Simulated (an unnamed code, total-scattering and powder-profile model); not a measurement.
**Mn2Cr: G(r) from the structure**

Space group Fd-3m (no. 227, origin choice 1), a = 6.3967 Å.

```
site  atom    x    y    z
 16c    Mn  3/8  1/8  3/8
  8b    Cr  1/4  3/4  1/4
```

A made-up structure: cell and coordinates come from a PBEsol relaxation of a made-up starting structure.

Simulated PDF in the usual small-box form: Gaussian pair peaks weighted by bi bj/⟨b⟩² (atomic numbers for X-rays), the baseline −4πρ₀r, resolution damping and a Fourier cut at Qmax. Settings: X-ray weights (bi = Z), Uiso Mn 0.0091, Cr 0.0094 Å², Qmax 27 Å⁻¹, Qdamp 0.04 Å⁻¹, Qbroad 0 Å⁻¹, δ₂ 1 Å², r up to 12.0 Å.

Q: Where are the maxima of G(r), and which pairs make the first ones?

| maximum (Å) | G (Å⁻²) | heaviest pairs near it |
| --- | --- | --- |
| 2.26 | 3.4 | Mn–Mn 2.262 Å, 6 per Mn on average |
| 2.66 | 7.3 | Mn–Cr 2.652 Å, 6 per Mn on average; Cr–Cr 2.770 Å, 4 per Cr on average |
| 4.07 | 4.7 | Mn–Cr 4.155 Å, 8 per Mn on average |

Weights bi bj/⟨b⟩² an atom pair: Mn–Mn 1.03, Mn–Cr 0.99, Cr–Cr 0.95.

Maxima of clear prominence from the shortest distance on, r in Å (G in Å⁻²): 2.26 (3.4), 2.66 (7.3), 4.07 (4.7), 4.51 (2.9), 5.18 (2.6), 6.08 (9.5), 6.88 (4.8), 7.75 (3.1), 8.21 (7.6), 8.84 (0.8), 9.39 (3.0), 9.95 (6.6), 10.42 (4.2), 10.92 (-2.9), 11.36 (3.6), 11.87 (8.0).

r (Å), G (Å⁻²) and a bar:
```
     0.90      -1.04 ##########
     1.10      -1.27 ##########
     1.20      -1.38 #########
     1.40      -1.61 #########
     1.50      -1.72 #########
     1.70      -1.95 ########
     1.80      -2.07 ########
     2.00      -1.73 #########
     2.20       2.73 #################
     2.30       3.22 ##################
     2.50       2.67 #################
     2.60       6.34 ########################
     2.80       2.86 #################
     3.00      -2.94 ######
     3.10      -3.48 #####
     3.30      -3.77 #####
     3.40      -3.88 #####
     3.60      -3.77 #####
     3.70      -2.62 #######
     3.90       3.01 ##################
     4.10       4.68 #####################
     4.20       3.35 ##################
     4.40       1.47 ###############
     4.50       2.91 ##################
     4.70      -1.97 ########
     4.80      -3.81 #####
     5.00      -0.26 ############
     5.20       2.52 #################
     5.30       0.99 ##############
     5.50      -4.76 ###
     5.60      -5.85 #
     5.80      -2.97 ######
     6.00       7.63 ###########################
     6.10       9.46 ##############################
     6.30       1.07 ##############
     6.40      -2.55 #######
     6.60      -4.00 ####
     6.70      -0.85 ##########
     6.90       4.75 #####################
     7.10      -3.29 ######
     7.20      -6.33 
     7.40      -4.33 ####
     7.50      -1.00 ##########
     7.70       2.92 ##################
     7.90       1.43 ###############
     8.00       1.03 ##############
     8.20       7.52 ##########################
     8.30       5.19 ######################
     8.50      -5.48 ##
     8.60      -5.41 ##
     8.80       0.53 #############
     9.00      -1.85 #########
     9.10      -3.44 #####
     9.30       1.00 ##############
     9.40       2.96 ##################
     9.60      -3.98 ####
     9.70      -3.93 #####
     9.90       5.84 #######################
    10.10       2.87 #################
    10.20       0.27 #############
    10.40       4.07 ####################
    10.50       2.40 #################
    10.70      -5.60 #
    10.90      -2.96 ######
    11.00      -3.70 #####
    11.20      -1.56 #########
    11.30       2.72 #################
    11.50      -0.98 ##########
    11.60      -2.54 #######
    11.80       6.72 #########################
```

Partial contributions at the maxima (each with its share of the baseline):

```
r (Å)  Mn-Mn  Mn-Cr  Cr-Cr
 2.30    4.5   -1.0   -0.3
 2.70   -1.4    7.4    0.9
 4.10    0.3    4.9   -0.5
 4.50    3.0   -2.0    1.9
 5.20    0.0    1.6    0.9
 6.10    2.5    7.6   -0.6
 6.90    0.1    4.1    0.5
 7.80    2.4   -1.2    1.7
 8.20    4.1    3.1    0.4
 8.80    1.1    0.2   -0.8
 9.40   -0.3    2.3    1.0
10.00    2.3    3.5    0.3
```

Measured cost: 58 s on 4 threads of Intel Xeon Platinum 8488C (Sapphire Rapids), shared host (unnamed code, cell relaxation, PBEsol, spin-polarised, Mn2Cr, 6 atoms, k-mesh 7×7×7, cutoff 420 eV).

[Logs are printed without paths, hosts, clocks, repeated set-up lines and the standing remarks that a program may print on its own settings, such as how far it seeks lower states.]

[A formula made up here can match a known compound.]
